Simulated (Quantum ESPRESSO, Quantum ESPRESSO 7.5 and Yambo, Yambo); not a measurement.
# Te2Mo (2H monolayer): bands and cutoff in G0W0 with Yambo

Wanted: a converged G0W0 gap of Te2Mo (2H monolayer), or an estimate of the limit.

Program: Quantum ESPRESSO 7.5 and Yambo 5.3.0. Level of theory: PBE and many-body steps on it, plane waves. Results are calculated unless marked as measured.

## 1. Set-up

The cell holds 3 atoms: 1 Mo and 2 Te. Its edges and angles: a = 3.560 Å, b = 3.560 Å, c = 17.000 Å, α = 90.0°, β = 90.0°, γ = 120.0°. Vacuum lies along c.

The structure was relaxed with PBE. The runs that relaxed it are not among those shown. Spin-orbit coupling is left out unless a step names it.

## 2. Empty states on the mesh, 6×6×1 mesh, 279 bands

This step: Quantum ESPRESSO 7.5; DFT, PBE, plane waves, norm-conserving pseudopotentials.

The sums over transitions need many empty states on a uniform mesh; this step solves for them.

pw.in

```
&control
  calculation = 'nscf'
  prefix = 'x'
  outdir = 'o'
  pseudo_dir = 'pseudo'
/
&system
  ibrav = 0
  nat = 3
  ntyp = 2
  ecutwfc = 88.0
  nbnd = 279
  force_symmorphic = .true.
/
&electrons
  conv_thr = 1e-9
  electron_maxstep = 80
  diago_full_acc = .true.
  diago_thr_init = 5e-6
/
ATOMIC_SPECIES
  Mo 95.95 Mo.upf
  Te 127.6 Te.upf
CELL_PARAMETERS angstrom
  3.5604221049 0.0000000003 0.0000000000
  -1.7802110527 3.0834159909 0.0000000000
  0.0000000000 0.0000000000 17.0000000000
ATOMIC_POSITIONS crystal
  Mo 0.3333333333 0.6666666667 0.5000000000
  Te 0.6666666667 0.3333333333 0.6064934401
  Te 0.6666666667 0.3333333333 0.3935065599
K_POINTS automatic
  6 6 1 0 0 0
```

The run is started by

```console
OMP_NUM_THREADS=1 mpirun -n 4 pw.x -nk 4 -in pw.in > pw.out
```

Log:

```text
Program PWSCF v.7.5 starts

     This program is part of the open-source Quantum ESPRESSO suite
     for quantum simulation of materials; please cite
         "P. Giannozzi et al., J. Phys.:Condens. Matter 21 395502 (2009);
         "P. Giannozzi et al., J. Phys.:Condens. Matter 29 465901 (2017);
         "P. Giannozzi et al., J. Chem. Phys. 152 154105 (2020);
     in publications or presentations arising from this work. More details at

     Atomic positions and unit cell read from directory:
     o/x.save/

     Message from routine setup:
[...]
22.8117  22.8600  23.1516  23.3295  23.8069  24.4391  24.6463  24.9279
     [... 23 further rows ...]
    66.2498  66.5808  66.6600  66.9324  66.9787  67.3110  67.7152  67.8613
    68.2847  68.4269  68.5847  68.8528  69.2028  69.2127  69.3393

          k = 0.0000-0.5774 0.0000 ( 17560 PWs)   bands (ev):

     [... further k-points ...]

     highest occupied, lowest unoccupied level (ev):     2.6091    3.6787

     XML data file, pseudopotentials, collected wavefunctions

=------------------------------------------------------------------------------=
   JOB DONE.
=------------------------------------------------------------------------------=
```

Wall time 3.1 min (4 MPI ranks of Arm Neoverse V1, shared host); peak memory 1.9 GiB.

This step gave:

```yaml
gap: 1.070 eV
k_of_the_valence_top: 0.3333, 0.3333, 0
k_of_the_conduction_bottom: 0.3333, 0.3333, 0
least_direct_gap: 1.070 eV
k_points_computed: 7
lowest_point_of_the_top_converged_band_above_the_valence_top: 65.7151 eV
```

On this mesh the gap is 1.070 eV.

The density comes from a self-consistent run that is not shown.

## 3. Conversion and set-up

This step: Yambo 5.3.0; conversion and set-up on PBE, plane waves, norm-conserving pseudopotentials.

The states are converted to the many-body program's format and the q mesh is built.

The run is started by

```console
(cd o/x.save; p2y > p2y.log; mv SAVE ../..); yambo > setup.log
```

Log:

```text
 Yambo, version 5.3.0

 [02] CORE Variables Setup
 =========================

  [02.01] Unit cells
  ==================

  Cell kind             :  HCP
  Atoms in the cell     :  Mo  Te
  number of Mo atoms    :  1
  number of Te atoms    :  2

  List of atomic masses
  Mass of Mo    :  95.95000
  Mass of Te    :  127.6000

  List of atomic coordinates    : [cc]
  Mo1       : -0.65136E-09   3.8845       16.063      order 1
  Te1       :   3.36411   1.94227  19.48381  order 2
  Te2       :   3.36411   1.94227  12.64153  order 3

[...]
BZ  Q-points                                      :   36

 K/Q-points units:
 rlu = crystal or reduced units; cc = cartesian coordinates; iku = interal k-units

 Q [1]          [rlu]:  0.000000  0.000000  0.000000
 Q [2]          [rlu]:  0.27625E-18  0.16667       0.0000
 Q [3]          [rlu]:  0.55249E-18  0.33333       0.0000
 Q [4]          [rlu]: -0.82874E-18 -0.50000       0.0000
 Q [5]          [rlu]:  0.166667  0.166667  0.000000
 Q [6]          [rlu]:  0.166667  0.333333  0.000000
 Q [7]          [rlu]:  0.333333  0.333333  0.000000

  [03.01] X indexes
  =================

   [03.01.01] Sigma indexes
   ========================

 [06] Game Over & Game summary
```

## 4. 82 bands, 81.6 eV

Now the one-shot GW correction: screening in the RPA, then the self-energy of the levels asked for.

This step: G0W0 on PBE, plane waves, norm-conserving pseudopotentials.

gw1.in

```
HF_and_locXC
gw0
dyson
ppa
em1d
rim_cut
rim_w
RandQpts= 3000000
RandGvec= 100 RL
CUTGeo= "slab z"
RandGvecW= 9 RL
EXXRLvcs= 88 Ry
VXCRLvcs= 352 Ry
Chimod= "HARTREE"
% BndsRnXp
 1 | 82 |
%
NGsBlkXp= 6 Ry
% LongDrXp
 1 | 1 | 0 |
%
% GbndRnge
 1 | 82 |
%
DysSolver= "n"
ExtendOut
PPAPntXp= 27.21138 eV
% QPkrange
 7 | 7 | 30 | 33 |
 1 | 1 | 30 | 33 |
%
```

The run is started by

```console
OMP_NUM_THREADS=1 mpirun -n 4 yambo -F gw1.in -J gw1 -C gw1 > gw1.log
```

Log:

```text
 Yambo, version 5.3.0

 [02] CORE Variables Setup
 =========================

  [... cell, symmetries and grids as in the set-up ...]

  [02.05] Energies & Occupations
  ==============================

  [X] === General ===
  [X] Electronic Temperature                        :  0.000000  0.000000 [eV K]
  [X] Bosonic    Temperature                        :  0.000000  0.000000 [eV K]
  [X] Finite Temperature mode                       : no
  [X] El. density                                   :  0.33221E+24 [cm-3]
  [X] Fermi Level                                   :  2.609118 [eV]

  [X] === Gaps and Widths ===
  [X] Conduction Band Min                           :  1.069542 [eV]
  [X] Valence Band Max                              :  0.000000 [eV]
  [X] Filled Bands                                  :  31
  [X] Empty Bands                                   :   32  279
  [X] Direct Gap                                    :  1.069542 [eV]
  [X] Direct Gap localized at k                     :   7
  [X] Indirect Gap                                  :  1.069542 [eV]
  [X] Indirect Gap between kpts                     :   7   7
  [X] Last valence band width                       :  0.685569 [eV]
  [X] 1st conduction band width                     :  1.949223 [eV]

 [03] Transferred momenta grid and indexing
 ==========================================

 IBZ Q-points                                      :   7
 BZ  Q-points                                      :   36

 K/Q-points units:
 rlu = crystal or reduced units; cc = cartesian coordinates; iku = interal k-units

 Q [1]          [rlu]:  0.000000  0.000000  0.000000
 Q [2]          [rlu]:  0.27625E-18  0.16667       0.0000
 Q [3]          [rlu]:  0.55249E-18  0.33333       0.0000
 Q [4]          [rlu]: -0.82874E-18 -0.50000       0.0000
 Q [5]          [rlu]:  0.166667  0.166667  0.000000
 Q [6]          [rlu]:  0.166667  0.333333  0.000000
 Q [7]          [rlu]:  0.333333  0.333333  0.000000

 [04] Coloumb potential Random Integration (RIM)
 ===============================================

 Performing RIM of v_slab

  [04.01] RIM initialization
  ==========================

  * Diagonal components only detected *

  8 x (sBL volume)        :  0.043767 [a.u.]
  sBZ random points       :  3000000
  Points outside the sBZ  :  24001124
  RL volume               :  0.196952 [a.u.]
  Integrated volume       :  0.196943 [a.u.]

  [04.02] RIM integrals
  =====================

  Gamma point sphere radius             :  0.042199 [a.u.]
  Points outside the sphere             :  2398760
  [Int_sBZ(q=0) 1/q^2]*(Vol_sBZ)^(-1/3) =:  7.597352
                                 should be <:  7.795600

  Summary of Coulomb integrals for non-metallic bands |Q|[au] RIM/Bare

  Q [1] 0.100000E-4 0.974569 * Q [2] 0.179721 1.054565
  Q [5] 0.311285 1.038721 * Q [3] 0.359441 1.031570
  Q [6] 0.475496 1.019762 * Q [4] 0.539162 1.015358
  Q [7] 0.622570 1.011774
  Non-periodic chartesian directions : none
  Optical renormalization            :  32.12534 [au]
  Polarizability dimension           : length

 [05] Coloumb potential CutOffslab
 =================================

 Cut directionsZ
 Slab Cutoff:Z
 Symmetry test passed : yes

 [WARNING] [Xp] User bands 1-82 break level degeneracy

 [06] Dipoles
 ============

  [06.01] Setup: observables and procedures
  =========================================

  [WARNING] [x,Vnl] slows the Dipoles computation. To neglect it rename the ns.kb_pp file

 [07] Dynamic Dielectric Matrix (PPA)
 ====================================

 [WR./gw1//ndb.pp]---------------------------------------------------------------
  Brillouin Zone Q/K grids (IBZ/BZ)                :    7   36    7   36
  RL vectors                                       :  21041 [WF]
  Coulomb cutoff potential                         : slab z
  Electronic Temperature                           :  0.000000 [K]
  Bosonic    Temperature                           :  0.000000 [K]
[...]
Local XC kind (lXC) : Perdew, Burke & Ernzerhof(X)+Perdew, Burke & Ernzerhof(C)
  Non-Local XC kind (nlXC) : Hartree-Fock

  Corrections @ K [1] :  [eV]
 <30|nlXC|30> = -17.49130 -0.38812E-17 <30|lXC|30> = -16.55110  0.94408E-16
 <31|nlXC|31> = -15.90877 -0.12760E-17 <31|lXC|31> = -15.08019 -0.18882E-15
 <32|nlXC|32> = -10.92092 -0.26476E-17 <32|lXC|32> = -14.99641 -0.37763E-15
 <33|nlXC|33> = -10.92091 -0.85328E-18 <33|lXC|33> = -14.99641  0.47204E-16

  Corrections @ K [7] :  [eV]
 <30|nlXC|30> = -16.77326  0.13676E-16 <30|lXC|30> = -14.57351  0.94408E-16
 <31|nlXC|31> = -16.11370 -0.18860E-16 <31|lXC|31> = -15.90213 -0.14751E-17
 <32|nlXC|32> = -12.90984  0.10701E-17 <32|lXC|32> = -16.95358  0.000000
 <33|nlXC|33> = -10.88177  0.10160E-17 <33|lXC|33> = -15.05143 -0.23602E-16

  [08.01] Hartree-Fock occupations report
  =======================================

  [Hartree-Fock] === General ===
  [Hartree-Fock] Electronic Temperature             :  0.000000  0.000000 [eV K]
  [Hartree-Fock] Bosonic    Temperature             :  0.000000  0.000000 [eV K]
  [Hartree-Fock] Finite Temperature mode            : no
  [Hartree-Fock] El. density                        :  0.33221E+24 [cm-3]
  [Hartree-Fock] Fermi Level                        :  2.609118 [eV]

  [Hartree-Fock] === Gaps and Widths ===
  [Hartree-Fock] Conduction Band Min                :  1.302240 [eV]
  [Hartree-Fock] Valence Band Max                   : -0.211562 [eV]
  [Hartree-Fock] Filled Bands                       :  31
  [Hartree-Fock] Empty Bands                        :   32  279
  [Hartree-Fock] Direct Gap                         :  1.708775 [eV]
  [Hartree-Fock] Direct Gap localized at k          :   4
  [Hartree-Fock] Indirect Gap                       :  1.513802 [eV]
  [Hartree-Fock] Indirect Gap between kpts          :   7   5
  [Hartree-Fock] Last valence band width            :  1.064640 [eV]
  [Hartree-Fock] 1st conduction band width          :  5.792015 [eV]

 [09] Dyson equation: Newton solver
 ==================================

  [09.01] RIM-W interpolation
  ===========================

  [WARNING] RIM-W works only for 2D semiconductors with slab cutoff
  Found compatible q grid: 2D
  q_min[ 1 ]:  0.16667      0.15094E-11   0.0000     [rlu]
   0.166667  0.083333  0.000000 [iku]
  q_min[ 2 ]:  0.27625E-18  0.16667       0.0000     [rlu]
  -0.16216E-10  0.16667       0.0000     [iku]
  G-vectors :   9
  G-vectors loaded:   63
  Number of interpolated frequencies:  2

  Evaluating coefficients q = 0
  Evaluating coefficients q = 0

  [09.02] RIM-W integrals
  =======================

  8 x (sBL volume)        :  0.043767 [a.u.]
  sBZ random points       :  3000000
  Points outside the sBZ  :  24001124
  RL volume               :  0.196952 [a.u.]
  Integrated volume       :  0.196943 [a.u.]

  [09.03] RIM integrals
  =====================

  Comparison between head Wc = W - v averages: < Wc > [au] RIM-W/RIM

   < -Wc [Q = 1] > 0.427245E-1 0.839185E-4 * < -Wc [Q = 2] > 0.005466 0.005283
   < -Wc [Q = 3] > 0.975178E-3 0.956699E-3 * < -Wc [Q = 4] > 0.331488E-3 0.328163E-3
   < -Wc [Q = 5] > 0.001416 0.001382 * < -Wc [Q = 6] > 0.467814E-3 0.462712E-3
   < -Wc [Q = 7] > 0.223652E-3 0.222215E-3

  Comparison between head Wc = W - v averages: < Wc > [au] RIM-W/RIM

   < -Wc [G = 1,G`=0] > 0.427245E-1 0.839185E-4 * < -Wc [G = 2,G`=0] >-0.002483 0.000000
   < -Wc [G = 3,G`=0] >-0.002483 0.000000 * < -Wc [G = 4,G`=0] >-0.367653E-4  0.00000
   < -Wc [G = 5,G`=0] >-0.367653E-4  0.00000 * < -Wc [G = 6,G`=0] > 0.180736E-3  0.00000
   < -Wc [G = 7,G`=0] > 0.180736E-3  0.00000 * < -Wc [G = 8,G`=0] >-0.193878E-4  0.00000
   < -Wc [G = 9,G`=0] >-0.193878E-4  0.00000

 [10] G0W0 (W PPA)
 =================

 [  GW  ] Bands range     :    1   82
 [GW/PPA] G damping       :  0.100000 [eV]

 QP @ state[ 1 ] K range:  1  1
 QP @ state[ 1 ] b range:   30   33
 QP @ state[ 2 ] K range:   7   7
 QP @ state[ 2 ] b range:   30   33

  Sc/G bands                                       :    1   82
  Sc/G damping                                     :  0.100000 ev
  Sc bands terminator                              : no
  Sx RL components                                 :  17489

  QP @ state[ 1 ] K range                          :  1  1
  QP @ state[ 1 ] b range                          :   30   33
  QP @ state[ 2 ] K range                          :   7   7
  QP @ state[ 2 ] b range                          :   30   33
  GF energies kind                                 : Perdew, Burke & Ernzerhof(X)+Perdew, Burke & Ernzerhof(C)
  GF WF`s kind                                     : Perdew, Burke & Ernzerhof(X)+Perdew, Burke & Ernzerhof(C)
  Xs energies kind                                 : Perdew, Burke & Ernzerhof(X)+Perdew, Burke & Ernzerhof(C)
  Xs WF`s kind                                     : Perdew, Burke & Ernzerhof(X)+Perdew, Burke & Ernzerhof(C)

 [14] Game Over & Game summary
```

Numbers from this step:

```yaml
g0w0_gap_on_the_points_computed: 1.735 eV
starting_gap_on_the_mesh: 1.070 eV
k_of_the_valence_top: 0.3333, 0.3333, 0
k_of_the_conduction_bottom: 0.3333, 0.3333, 0
least_direct_g0w0_gap_on_the_computed_points: 1.735 eV
z_at_the_valence_top: 0.7189
z_at_the_conduction_bottom: 0.7131
```

The gap on the mesh goes from 1.07 eV to 1.73 eV, a correction of +0.67 eV.

(Part 1 of 2 ends here.)

[Paths, hosts, dates, memory and timing lines, banners, echoed tables and standing remarks are left out of the program output.]

[Logs are printed without paths, hosts, clocks, repeated set-up lines and the standing remarks that a program may print on its own settings, such as how far it seeks lower states.]

[Runs of the session that timed out or met a known fault of the program may be left out.]

[Hosts, paths, dates, database ids (printed as entryN), source tags and the programs' standing remarks are cut or masked in the printed files.]
